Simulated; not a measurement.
Consider LaP (model cell, started as zinc blende), space group F-43m.

```cif
data_structure
_symmetry_space_group_name_H-M 'P 1'
_symmetry_Int_Tables_number 1
_cell_length_a 4.6297
_cell_length_b 4.6297
_cell_length_c 4.6297
_cell_angle_alpha 60.000
_cell_angle_beta 60.000
_cell_angle_gamma 60.000
_cell_volume 70.17
loop_
_atom_site_label
_atom_site_type_symbol
_atom_site_fract_x
_atom_site_fract_y
_atom_site_fract_z
_atom_site_occupancy
La1 La 0.00000 0.00000 0.00000 1
P2 P 0.25000 0.25000 0.25000 1
```

Computed with an electronic-structure code: DFT PBEsol, scalar-relativistic, plane waves, PAW; PAW set soft_1. Run with cutoff 420 eV, 8×8×8 k-mesh, fixed occupations, PAW set soft 1. Spin-orbit coupling is left out, which can matter for the heavy elements here. The PAW files were made for PBE and serve the other functionals too. The starting cell was built on a prototype and not taken from a measurement, so the phase need not exist.

Q: Give the Born charge (rows field, columns displacement) at this level of theory.

Neutrality makes the Born charges add up to zero. The most electronegative element, P, alone carries negative charge. Mean Born charge (rows field, columns displacement): La1 3.22, P2 -3.22 e.

Born charge (rows field, columns displacement) (e), principal values of the symmetric part by kind of site:

```csv
atom,atoms with these values,low,middle,high,mean
La1,1,3.22,3.22,3.22,3.22
P2,1,-3.22,-3.22,-3.22,-3.22
```

In full for La1:

```
3.22 0.00 0.00
0.00 3.22 0.00
0.00 0.00 3.22
```

The run (DFPT phonons and Raman tensors, PBEsol, LaP, 2 atoms, k-mesh 8×8×8, cutoff 420 eV) took 60 s on 4 threads of Arm Neoverse V2, shared host.

[Logs are printed without paths, hosts, clocks, repeated set-up lines and the standing remarks that a program may print on its own settings, such as how far it seeks lower states.]

[Hosts, paths, dates, database ids (printed as entryN), source tags and the programs' standing remarks are cut or masked in the printed files.]
